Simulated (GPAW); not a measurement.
## STM contrast on 1T-SrBr2 monolayer

What would a tunnelling microscope show on 1T-SrBr2 monolayer?

Program: GPAW 26.7.0. Level of theory: GPAW, PAW setups; layer in a repeated cell with vacuum, relaxation of atoms and in-plane cell, in the first sound run; inputs show where later runs differ. Results are calculated unless marked as measured.

### Step 1. Starting point

The cell holds 3 atoms: 2 Br and 1 Sr. Its edges and angles: a = 4.258 Å, b = 4.258 Å, c = 19.686 Å, α = 90.0°, β = 90.0°, γ = 120.0°. Vacuum lies along c.

### Step 2. Relaxing the atoms

The atoms are relaxed first, since the surface dipole, and with it the work function, follows the positions of the outer layers.

run.py

```python
import json
import numpy as np
from ase import Atoms
from ase.filters import FrechetCellFilter
from ase.optimize import BFGS
from gpaw import GPAW, PW

slab = Atoms(
    ['Br', 'Sr', 'Br'],
    positions=[
        [2.12913, 1.22926, 8.00000],
        [0.00000, 0.00000, 9.84282],
        [-0.00000, 2.45851, 11.68564]],
    cell=[[4.25826, 0.0, 0.0], [-2.12913, 3.68777, 0.0], [0.0, 0.0, 19.6856]],
    pbc=[True, True, True])

slab.calc = GPAW(mode=PW(600), xc='PBE', kpts={'size': (9, 9, 1), 'gamma': True},
                 occupations={'name': 'fermi-dirac', 'width': 0.05}, nbands='160%',
                 convergence={'density': 1e-05}, maxiter=200,
                 symmetry={'tolerance': 1e-3}, txt='slab.txt')
result = {}
# The in-plane cell is free; stress needs a cell that repeats along all three vectors
path = []
opt = BFGS(FrechetCellFilter(slab, mask=[1, 1, 0, 0, 0, 1]), maxstep=0.2)
opt.attach(lambda: path.append((slab.get_potential_energy(), slab.positions.tolist(), slab.get_forces().tolist())))
result['relaxed'] = bool(opt.run(fmax=0.02, steps=45))
result['path'] = path
result['cell'] = slab.cell.tolist()
print('in-plane lattice', slab.cell.cellpar().round(4)[[0, 1, 5]])
energy = slab.get_potential_energy()
fermi = slab.calc.get_fermi_level()
v = slab.calc.get_electrostatic_potential().mean((0, 1)) - fermi
n = slab.calc.get_pseudo_density().mean((0, 1))
L = slab.cell[2, 2]
z = np.arange(len(v)) * L / len(v)
low, high = slab.positions[:, 2].min(), slab.positions[:, 2].max()
below, above = np.interp([low - 5.8, high + 5.8], z, v)
slopes = [np.interp(x, z, np.gradient(v, z)) for x in (low - 5.8, high + 5.8)]
eps = np.array([[slab.calc.get_eigenvalues(k, s) for k in range(len(slab.calc.get_ibz_k_points()))]
                for s in range(slab.calc.get_number_of_spins())]) - fermi
top, bottom = eps[eps < 0].max(), eps[eps > 0].min()
dipole = slab.get_dipole_moment()[2]
print(f'energy {energy:.4f} eV, Fermi level {fermi:.4f} eV, dipole {dipole:.5f} e A')
print(f'potential 5.8 A off the faces, from the Fermi level: lower {below:.4f} eV, upper {above:.4f} eV')
print(f'slope of the potential there: lower {slopes[0]:.5f}, upper {slopes[1]:.5f} eV/A')
print(f'nearest levels on the mesh: {top:.4f} and {bottom:.4f} eV')
print('magnetic moment', round(slab.get_magnetic_moment(), 3))
result.update(energy=energy, fermi=fermi, dipole=dipole, below=below, above=above, slopes=slopes, edges=[top, bottom],
              z=z.tolist(), v=v.tolist(), n=n.tolist(), positions=slab.positions.tolist(),
              forces=slab.get_forces(apply_constraint=False).tolist(), moments=slab.get_magnetic_moments().tolist())
json.dump(result, open('result.json', 'w'))
```

Run with:

```bash
$ OMP_NUM_THREADS=1 OPENBLAS_NUM_THREADS=1 python run.py
```

Log:

```text
Step          Energy          fmax
BFGS:    0      -11.123189        0.442444
BFGS:    1      -11.132154        0.424343
BFGS:    2      -11.289326        0.259830
BFGS:    3      -11.295350        0.236606
BFGS:    4      -11.300054        0.200871
BFGS:    5      -11.308155        0.167543
BFGS:    6      -11.313069        0.076774
BFGS:    7      -11.314154        0.014213
in-plane lattice [  4.6207   4.6207 120.    ]
energy -11.3142 eV, Fermi level -2.5088 eV, dipole 0.00045 e A
potential 5.8 A off the faces, from the Fermi level: lower 4.9063 eV, upper 4.9051 eV
slope of the potential there: lower 0.00024, upper 0.00023 eV/A
nearest levels on the mesh: -2.5854 and 2.4186 eV
magnetic moment 0.0
```

Wall time 5.9 min (1 thread of Arm Neoverse V1, shared host); peak memory 0.43 GiB.

This step gave:

```
dipole along the normal                    : 4.47e-4 e·Å
levels nearest the Fermi level on the mesh : -2.585, 2.419 eV from the Fermi level
```

Electrostatic potential energy of an electron (without an applied field's), less the Fermi level, planar mean against z:

z (Å), electrostatic potential energy of an electron (without an applied field's), less the Fermi level, planar mean (eV) and a bar from the least value:
```
      0.0       4.91 ##############################
      0.5       4.91 ##############################
      1.0       4.91 ##############################
      1.5       4.91 ##############################
      2.0       4.91 ##############################
      2.5       4.91 ##############################
      3.0       4.91 ##############################
      3.5       4.91 ##############################
      4.0       4.91 ##############################
      4.5       4.91 ##############################
      5.0       4.91 ##############################
      5.5       4.90 ##############################
      6.0       4.88 ##############################
      6.5       4.79 ##############################
      7.0       4.33 #############################
      7.5       2.21 ########################
      8.0      -4.69 #########
      8.5      -6.88 #####
      9.0      -2.84 #############
      9.5      -6.89 #####
     10.0      -9.02 
     10.5      -3.43 ############
     11.0      -4.83 #########
     11.5      -7.22 ####
     12.0       0.27 ####################
     12.5       3.88 ############################
     13.0       4.69 ##############################
     13.5       4.86 ##############################
     14.0       4.89 ##############################
     14.5       4.90 ##############################
     15.0       4.90 ##############################
     15.5       4.90 ##############################
     16.0       4.90 ##############################
     16.5       4.90 ##############################
     17.0       4.91 ##############################
     17.5       4.91 ##############################
     18.0       4.91 ##############################
     18.5       4.91 ##############################
     19.0       4.91 ##############################
     19.5       4.91 ##############################
```

Table of pseudo valence density, planar mean by z:

z (Å), pseudo valence density, planar mean (e/Å³) and a bar from the least value:
```
     0.00      0.000 
     0.53      0.000 
     1.05      0.000 
     1.58      0.000 
     2.11      0.000 
     2.64      0.000 
     3.16      0.000 
     3.69      0.000 
     4.22      0.000 
     4.75      0.000 
     5.27      0.000 
     5.80      0.001 
     6.33      0.004 
     6.85      0.020 #
     7.38      0.095 #######
     7.91      0.223 #################
     8.44      0.229 #################
     8.96      0.244 ##################
     9.49      0.336 #########################
    10.02      0.404 ##############################
    10.55      0.248 ##################
    11.07      0.250 ###################
    11.60      0.222 #################
    12.13      0.144 ###########
    12.65      0.034 ###
    13.18      0.007 
    13.71      0.001 
    14.24      0.000 
    14.76      0.000 
    15.29      0.000 
    15.82      0.000 
    16.35      0.000 
    16.87      0.000 
    17.40      0.000 
    17.93      0.000 
    18.46      0.000 
    18.98      0.000 
    19.51      0.000
```

The relaxation lowered the energy of the cell by 0.191 eV (energies extrapolated to zero smearing; the optimiser's log prints free energies). The largest force left on a free atom is 0.0057 eV/Å.

### Step 3. The slab's potential

With the geometry fixed, the planar mean of the potential gives the vacuum level on each side.

This step: GPAW, PAW setups; slab in vacuum (GPAW 26.7.0).

The cell differs from the one that the last finished run ended in (c 19.686 → 19.115 Å).

run.py

```python
import json
import numpy as np
from ase import Atoms
from ase.dft.stm import STM
from gpaw import GPAW, PW

slab = Atoms(
    ['Br', 'Sr', 'Br'],
    positions=[
        [2.31036, 1.33389, 8.00000],
        [0.00000, 0.00000, 9.55736],
        [-0.00000, 2.66777, 11.11472]],
    cell=[[4.62072, -0.0, 0.0], [-2.31036, 4.00167, 0.0], [0.0, 0.0, 19.1147]],
    pbc=[True, True, False])

slab.calc = GPAW(mode=PW(400), xc='PBE', kpts={'size': (9, 9, 1), 'gamma': True},
                 occupations={'name': 'fermi-dirac', 'width': 0.05}, nbands='160%',
                 convergence={'density': 1e-05}, maxiter=200,
                 poissonsolver={'dipolelayer': 'xy'},
                 symmetry={'tolerance': 1e-3}, txt='slab.txt')
result = {}
energy = slab.get_potential_energy()
fermi = slab.calc.get_fermi_level()
v = slab.calc.get_electrostatic_potential().mean((0, 1)) - fermi
n = slab.calc.get_pseudo_density().mean((0, 1))
L = slab.cell[2, 2]
z = np.arange(len(v)) * L / len(v)
low, high = slab.positions[:, 2].min(), slab.positions[:, 2].max()
below, above = np.interp([low - 5.8, high + 5.8], z, v)
slopes = [np.interp(x, z, np.gradient(v, z)) for x in (low - 5.8, high + 5.8)]
eps = np.array([[slab.calc.get_eigenvalues(k, s) for k in range(len(slab.calc.get_ibz_k_points()))]
                for s in range(slab.calc.get_number_of_spins())]) - fermi
top, bottom = eps[eps < 0].max(), eps[eps > 0].min()
dipole = slab.get_dipole_moment()[2]
print(f'energy {energy:.4f} eV, Fermi level {fermi:.4f} eV, dipole {dipole:.5f} e A')
print(f'potential 5.8 A off the faces, from the Fermi level: lower {below:.4f} eV, upper {above:.4f} eV')
print(f'slope of the potential there: lower {slopes[0]:.5f}, upper {slopes[1]:.5f} eV/A')
print(f'nearest levels on the mesh: {top:.4f} and {bottom:.4f} eV')
print('magnetic moment', round(slab.get_magnetic_moment(), 3))
result.update(energy=energy, fermi=fermi, dipole=dipole, below=below, above=above, slopes=slopes, edges=[top, bottom],
              z=z.tolist(), v=v.tolist(), n=n.tolist(), positions=slab.positions.tolist(),
              forces=slab.get_forces(apply_constraint=False).tolist(), moments=slab.get_magnetic_moments().tolist())

# Images need the states of the whole zone, up to time reversal
slab.calc = slab.calc.fixed_density(symmetry={'point_group': False}, txt='states.txt', nbands='250%',
                                    convergence={'bands': 'CBM+1.3'})
stm = STM(slab)
result['stm'] = []
for bias in [-1.0, 1.0]:
    height = high + 3.0
    current = stm.get_averaged_current(bias, height)
    x, y, h = stm.scan(bias, current)
    i, f = divmod(height / L * stm.ldos.shape[2], 1)
    I = abs((1 - f) * stm.ldos[:, :, int(i)] + f * stm.ldos[:, :, int(i) + 1])
    print(f'bias {bias} V: mean current at 3.0 A {current:.4e}, corrugation {np.ptp(h):.4f} A')
    result['stm'].append(dict(bias=bias, current=current, h=(h - high).tolist(), I=I.tolist()))
json.dump(result, open('result.json', 'w'))
```

Log:

```text
energy -11.2914 eV, Fermi level -2.6235 eV, dipole 0.00021 e A
potential 5.8 A off the faces, from the Fermi level: lower 5.0932 eV, upper 5.0908 eV
slope of the potential there: lower 0.00001, upper -0.00001 eV/A
nearest levels on the mesh: -2.3991 and 2.6058 eV
magnetic moment 0.0
bias -1.0 V: mean current at 3.0 A 0.0000e+00, corrugation 0.0000 A
bias 1.0 V: mean current at 3.0 A 0.0000e+00, corrugation 0.0000 A
```

Run time: 2 min. Hardware: 1 thread; peak memory 0.45 GiB.

This step gave:

```
dipole along the normal                    : 2.11e-4 e·Å
levels nearest the Fermi level on the mesh : -2.399, 2.606 eV from the Fermi level
upper work function                        : 5.091 eV
lower work function                        : 5.093 eV
upper ionisation energy                    : 7.490 eV
```

Table of electrostatic potential energy of an electron (without an applied field's), less the Fermi level, planar mean by z:

z (Å), electrostatic potential energy of an electron (without an applied field's), less the Fermi level, planar mean (eV) and a bar from the least value:
```
      0.0       5.09 ##############################
      0.5       5.09 ##############################
      1.0       5.09 ##############################
      1.5       5.09 ##############################
      2.0       5.09 ##############################
      2.5       5.09 ##############################
      3.0       5.09 ##############################
      3.5       5.09 ##############################
      4.0       5.09 ##############################
      4.5       5.09 ##############################
      5.0       5.09 ##############################
      5.5       5.08 ##############################
      6.0       5.03 ##############################
      6.5       4.80 #############################
      7.0       3.70 ###########################
      7.5      -0.95 #################
      8.0      -7.57 ####
      8.5      -3.65 ############
      9.0      -4.09 ###########
      9.5      -9.40 
     10.0      -5.40 ########
     10.5      -2.90 #############
     11.0      -7.41 ####
     11.5      -2.81 ##############
     12.0       3.11 ##########################
     12.5       4.67 #############################
     13.0       5.00 ##############################
     13.5       5.07 ##############################
     14.0       5.09 ##############################
     14.5       5.09 ##############################
     15.0       5.09 ##############################
     15.5       5.09 ##############################
     16.0       5.09 ##############################
     16.5       5.09 ##############################
     17.0       5.09 ##############################
     17.5       5.09 ##############################
     18.0       5.09 ##############################
     18.5       5.09 ##############################
     19.0       5.09 ##############################
```

Table of pseudo valence density, planar mean by z:

| z (Å) | pseudo valence density, planar mean (e/Å³) |
| --- | --- |
| 0.00 | 0 |
| 0.64 | 0 |
| 1.27 | 0 |
| 1.91 | 0 |
| 2.55 | 0 |
| 3.19 | 0 |
| 3.82 | 4.1e-6 |
| 4.46 | 2.6e-5 |
| 5.31 | 3.8e-4 |
| 5.95 | 0.00278 |
| 6.58 | 0.0206 |
| 7.22 | 0.129 |
| 7.86 | 0.219 |
| 8.50 | 0.253 |
| 9.13 | 0.309 |
| 9.77 | 0.391 |
| 10.41 | 0.244 |
| 11.04 | 0.220 |
| 11.68 | 0.191 |
| 12.32 | 0.0397 |
| 12.96 | 0.00540 |
| 13.59 | 7.4e-4 |
| 14.44 | 5.2e-5 |
| 15.08 | 6.7e-6 |
| 15.72 | 1.4e-6 |
| 16.35 | 0 |
| 16.99 | 0 |
| 17.63 | 0 |
| 18.27 | 0 |
| 18.90 | 0 |

The layer is gapped, so the Fermi level lies somewhere inside the gap, set by smearing and numerics, and these work functions are no property of the material; the band edges below the vacuum level are. The potential is flat to 6.4e-6 eV/Å where it is read, so the vacuum is wide enough. At -1 and 1 V the search found no usable constant-current contour near the set height, since the window lies inside the gap and carries no current, so the printed corrugation is no image; it is left out.

### Step 4. Summary of results

```yaml
work_function_both_faces_fermi_level_placed_in_the_gap_by_the_smearing: 5.09 eV
ionisation_energy_from_the_upper_face_highest_filled_level_on_the_mesh: 7.49 eV
electron_affinity_from_the_upper_face_lowest_empty_kohn_sham_level_on_the_mesh: 2.49 eV
dipole_along_the_normal: 2.1e-4 e Å
```

**Reading.** With plane waves and PBE the ionisation energy from the upper face is 7.49 eV and the Kohn-Sham electron affinity 2.49 eV. The levels nearest the Fermi level on the mesh lie 5.00 eV apart, so the slab is gapped there: the smearing puts the Fermi level inside the gap, and from either face the ionisation energy is the work function plus 2.4 eV. Both are Kohn-Sham levels on the mesh, and semilocal gaps are too small, so the affinity tends to come out too large and the ionisation energy too small. The starting lattice was a guess from atomic radii; the relaxation moved it by 9 %. The small printed dipole stands for a step of -2.1 meV from the lower to the upper face, and the probes find -2.3 meV; values this small are near the numerical noise of both. The layer's cell and atoms come from the relaxation; spin-orbit coupling and temperature are left out.

[Logs are printed without paths, hosts, clocks, repeated set-up lines and the standing remarks that a program may print on its own settings, such as how far it seeks lower states.]

[Hosts, paths, dates, database ids (printed as entryN), source tags and the programs' standing remarks are cut or masked in the printed files.]
